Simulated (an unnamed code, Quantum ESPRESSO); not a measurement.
# 1T-ZrSe2, 1 layer: response to a perpendicular field, part 6 of 6

Aim: how 1T-ZrSe2, 1 layer screens a field along its normal, and what the field does to its bands.

Quantum ESPRESSO 7.5; plane-wave DFT, LDA, GBRV ultrasoft pseudopotentials; geometry and cross-check by the unnamed code with PAW datasets.

So far. Step 14 (Density by pp.x): The density integrates to 24.000 electrons, as the 24 of the input ask. Step 19 (Cross-check with the unnamed code: field 0.1 V/Å): At 0.1 V/Å the unnamed code's dipole is 0.0361 e Å against 0.0361 from pw.x, under another functional.

## (22) Ground state, with conv_thr = 1e-06

How much does a setting matter? One run is repeated with a change.

Level of this step: plane-wave DFT, LDA, GBRV ultrasoft pseudopotentials (Quantum ESPRESSO 7.5).

f1.w0.in

```
&control
  prefix = 'f1.w0'
  outdir = './out'
  pseudo_dir = './pseudo'
  calculation = 'scf'
  tprnfor = .true.
  tefield = .true.
  dipfield = .true.
/
&system
  ibrav = 0
  nat = 3
  ntyp = 2
  ecutwfc = 40
  ecutrho = 200
  occupations = 'smearing'
  smearing = 'fd'
  degauss = 0.004
  edir = 3
  emaxpos = 0.97
  eopreg = 0.04
  eamp = 0.00194469
/
&electrons
  conv_thr = 1e-06
  mixing_beta = 0.4
  electron_maxstep = 120
  mixing_mode = 'plain'
/
ATOMIC_SPECIES
  Se  78.9710  se_lda_v1.uspp.F.UPF
  Zr  91.2240  zr_lda_v1.uspp.F.UPF
CELL_PARAMETERS angstrom
  3.79928189058860 0.00000000000000 -0.00000000000000
  -1.89964094529430 3.29027463338790 0.00000000000000
  -0.00000000000000 0.00000000000000 20.46334616620000
ATOMIC_POSITIONS crystal
  Se  0.666666666667 0.333333333333 0.422675902602
  Zr  0.000000000000 0.000000000000 0.500000076332
  Se  0.333333333333 0.666666666667 0.577324021066
K_POINTS automatic
  12 12 1 0 0 0
```

On the command line:

```
OMP_NUM_THREADS=1 mpirun -n 4 pw.x -nk 4 -in f1.w0.in > f1.w0.out
```

The program printed:

```text
[banner, memory and clock lines left out]
Program PWSCF v.7.5 starts
[citation notice left out]

[...]
bravais-lattice index     =            0
     lattice parameter (alat)  =       7.1796  a.u.
     unit-cell volume          =    1726.2628 (a.u.)^3
     number of atoms/cell      =            3
     number of atomic types    =            2
     number of electrons       =        24.00
     number of Kohn-Sham states=           16
     kinetic-energy cutoff     =      40.0000  Ry
     charge density cutoff     =     200.0000  Ry
     scf convergence threshold =      1.0E-06
     mixing beta               =       0.4000
     number of iterations used =            8  plain     mixing
     Exchange-correlation= SLA  PZ   NOGX NOGC
                           (   1   1   0   0   0   0   0)

[...]
PseudoPot. # 1 for Se read from file:
     ./pseudo/se_lda_v1.uspp.F.UPF
     Pseudo is Ultrasoft + core correction, Zval =  6.0
     Generated by new atomic code, or converted to UPF format
     Using radial grid of  877 points,  6 beta functions with:
                l(1) =   0
                l(2) =   0
                l(3) =   1
                l(4) =   1
                l(5) =   2
                l(6) =   2
     Q(r) pseudized with  8 coefficients,  rinner =    1.300   1.300   1.300
                                                       1.300   1.300

     PseudoPot. # 2 for Zr read from file:
     ./pseudo/zr_lda_v1.uspp.F.UPF
     Pseudo is Ultrasoft + core correction, Zval = 12.0
     Generated by new atomic code, or converted to UPF format
     Using radial grid of  887 points,  6 beta functions with:
                l(1) =   0
                l(2) =   0
                l(3) =   1
                l(4) =   1
                l(5) =   2
                l(6) =   2
     Q(r) pseudized with  6 coefficients,  rinner =    1.200   1.200   1.200
                                                       1.200   1.200

     atomic species   valence    mass     pseudopotential
     Se                6.00    78.97100     Se( 1.00)
     Zr               12.00    91.22400     Zr( 1.00)

     No symmetry found

[...]
number of k points=    74  Fermi-Dirac smearing, width (Ry)=  0.0040
[...]
Dense  grid:    82261 G-vectors     FFT dimensions: (  36,  36, 180)

     Smooth grid:    59033 G-vectors     FFT dimensions: (  30,  30, 160)

     Initial potential from superposition of free atoms

     starting charge      23.9981, renormalised to      24.0000

     negative rho (up, down):  5.893E-02 0.000E+00

     Adding external electric field

     Computed dipole along edir(3) :
        Dipole                0.0000 Ry au,          0.0000 Debye
        Dipole field          0.0000 Ry au,

        E field amplitude [Ha a.u.]:  1.9447E-03
        Potential amp.        0.1444 Ry
        Total length         37.1233 bohr

     Starting wfcs are   21 randomized atomic wfcs

     Self-consistent Calculation

     iteration #  1     ecut=    40.00 Ry     beta= 0.40
     Davidson diagonalization with overlap
     ethr =  1.00E-02,  avg # of iterations =  2.1

     Threshold (ethr) on eigenvalues was too large:
     Diagonalizing with lowered threshold

     Davidson diagonalization with overlap
     ethr =  5.44E-04,  avg # of iterations =  1.7

     negative rho (up, down):  5.967E-02 0.000E+00

     Adding external electric field

     Computed dipole along edir(3) :
        Dipole                0.1921 Ry au,          0.4882 Debye
        Dipole field          0.0014 Ry au,

        E field amplitude [Ha a.u.]:  1.9447E-03
        Potential amp.        0.0406 Ry
        Total length         37.1233 bohr

     total energy              =    -185.92784882 Ry
     estimated scf accuracy    <       0.13351824 Ry

     iteration #  2     ecut=    40.00 Ry     beta= 0.40
[...]
negative rho (up, down):  6.002E-02 0.000E+00

[...]
Dipole               -0.1058 Ry au,         -0.2688 Debye
[...]
E field amplitude [Ha a.u.]:  1.9447E-03
[...]
total energy              =    -185.93103049 Ry
     estimated scf accuracy    <       0.08805253 Ry

     iteration #  3     ecut=    40.00 Ry     beta= 0.40
[...]
negative rho (up, down):  6.033E-02 0.000E+00

[...]
Dipole                0.1078 Ry au,          0.2739 Debye
[...]
E field amplitude [Ha a.u.]:  1.9447E-03
[...]
total energy              =    -185.94245847 Ry
     estimated scf accuracy    <       0.08121503 Ry

     iteration #  4     ecut=    40.00 Ry     beta= 0.40
[...]
negative rho (up, down):  6.059E-02 0.000E+00

[...]
Dipole                0.0676 Ry au,          0.1719 Debye
[...]
E field amplitude [Ha a.u.]:  1.9447E-03
[...]
total energy              =    -185.95089717 Ry
     estimated scf accuracy    <       0.01086725 Ry

     iteration #  5     ecut=    40.00 Ry     beta= 0.40
[...]
negative rho (up, down):  6.098E-02 0.000E+00

[...]
Dipole                0.0653 Ry au,          0.1661 Debye
[...]
E field amplitude [Ha a.u.]:  1.9447E-03
[...]
total energy              =    -185.95191231 Ry
     estimated scf accuracy    <       0.00080799 Ry

     iteration #  6     ecut=    40.00 Ry     beta= 0.40
[...]
negative rho (up, down):  6.097E-02 0.000E+00

[...]
Dipole                0.0691 Ry au,          0.1758 Debye
[...]
E field amplitude [Ha a.u.]:  1.9447E-03
[...]
total energy              =    -185.95197759 Ry
     estimated scf accuracy    <       0.00027229 Ry

     iteration #  7     ecut=    40.00 Ry     beta= 0.40
[...]
negative rho (up, down):  6.097E-02 0.000E+00

[...]
Dipole                0.0682 Ry au,          0.1734 Debye
[...]
E field amplitude [Ha a.u.]:  1.9447E-03
[...]
total energy              =    -185.95201795 Ry
     estimated scf accuracy    <       0.00000703 Ry

     iteration #  8     ecut=    40.00 Ry     beta= 0.40
[...]
negative rho (up, down):  6.097E-02 0.000E+00

[...]
Dipole                0.0682 Ry au,          0.1733 Debye
[...]
E field amplitude [Ha a.u.]:  1.9447E-03
[...]
total energy              =    -185.95203224 Ry
     estimated scf accuracy    <       0.00000143 Ry

     iteration #  9     ecut=    40.00 Ry     beta= 0.40
[...]
negative rho (up, down):  6.097E-02 0.000E+00

[...]
Dipole                0.0701 Ry au,          0.1781 Debye
[...]
E field amplitude [Ha a.u.]:  1.9447E-03
[...]
End of self-consistent calculation

          k = 0.0000 0.0000 0.0000 (  7367 PWs)   bands (ev):

   -51.2774 -29.3623 -29.2590 -29.2590 -14.9174 -14.0476  -5.9934  -4.4415
    -4.4415  -3.0895  -1.9570  -1.9570  -0.9034  -0.9034  -0.3249   2.5207

          k = 0.0000 0.0962 0.0000 (  7389 PWs)   bands (ev):

   -51.2766 -29.3595 -29.2713 -29.2617 -14.8575 -14.0453  -5.9068  -4.6464
    -4.4068  -2.8976  -2.5507  -2.2185  -0.8292  -0.6202  -0.1541   2.0408

[...]
the Fermi energy is    -1.7737 ev

!    total energy              =    -185.95203229 Ry
     estimated scf accuracy    <       0.00000019 Ry
     smearing contrib. (-TS)   =      -0.00004003 Ry
     internal energy E=F+TS    =    -185.95199226 Ry

     The total energy is F=E-TS. E is the sum of the following terms:
     one-electron contribution =    -674.61872120 Ry
     hartree contribution      =     337.56175829 Ry
     xc contribution           =     -76.22011571 Ry
     ewald contribution        =     227.32532309 Ry
     electric field correction =      -0.00023673 Ry

     convergence has been achieved in   9 iterations

     negative rho (up, down):  6.097E-02 0.000E+00

     Forces acting on atoms (cartesian axes, Ry/au):

     atom    1 type  1   force =    -0.00000044    0.00000001    0.02013599
     atom    2 type  2   force =     0.00000110   -0.00000015    0.00112879
     atom    3 type  1   force =    -0.00000066    0.00000014   -0.02126478

     Total force =     0.029307     Total SCF correction =     0.002062

[...]
```

Beside the run it was changed from:

```
                     quantity   this run  unchanged run  difference
dipole along the normal (e·Å)    0.03708        0.03612      9.6e-4
             free energy (eV)  -2530.006      -2530.006      2.3e-6
               SCF iterations          9             11
```

The free energy moves by +0.00077 meV an atom.

This run starts from superposed atoms, the unchanged one from a saved density, so their iteration counts don't compare.

The physical values in this table move by up to 2.7 %.

## (23) The arithmetic

α = Δp/E = (0.03612 − (0.00000)) e Å / 0.1 V/Å = 0.3612 e Å²/V; times e/(4πε₀) = 14.40 V Å this is 5.201 Å³. With A = 12.501 Å², 4πα/A = 5.229 Å.

## (24) What came out

- polarisability along the normal, a cell: 5.20 Å³
- sheet polarisability 4πα/A: 5.23 Å
- dipole without a field: 0 e·Å
- Kohn-Sham ionisation potential, upper face: 5.84 eV
- gap along the path at 0 V/Å: 0.43 eV
- gap along the path at 0.2 V/Å: 0.43 eV
- gap along the path at 0.3 V/Å: 0.43 eV

In words: The sheet answers a field with a polarisability of 5.20 Å³ a cell, or 4πα/A = 5.23 Å (LDA, GBRV ultrasoft). In pw.x the dipole follows the field linearly over the range tried. A perfect conductor 5.23 Å thick would screen alike; the outer atoms lie 3.16 Å apart. At 0.1 V/Å the sheet takes 0.523 eV off the potential drop. At 0.2 V/Å the gap along the path is unchanged within 0.01 eV. Quantum ESPRESSO and the unnamed code give 5.202 and 5.199 Å³ for the polarisability (pw.x from 0 and 0.1 V/Å, the unnamed code from ±0.1 V/Å, under PBE), which agree. The ions stay at their zero-field places, so this is the electrons' response alone. Semilocal gaps are too small, and in strong fields empty levels can belong to the vacuum. Spin-orbit coupling is left out; depending on the atoms that carry the levels of interest, it can split and shift them by tens to hundreds of meV.

[Logs are printed without paths, hosts, clocks, repeated set-up lines and the standing remarks that a program may print on its own settings, such as how far it seeks lower states.]

[Hosts, paths, dates, database ids (printed as entryN), source tags and the programs' standing remarks are cut or masked in the printed files.]

[Maps of the electrostatic potential energy from the unnamed code leave out the sawtooth potential of an applied field or a dipole correction, so their vacuum need not be flat; planar profiles and work functions include it.]
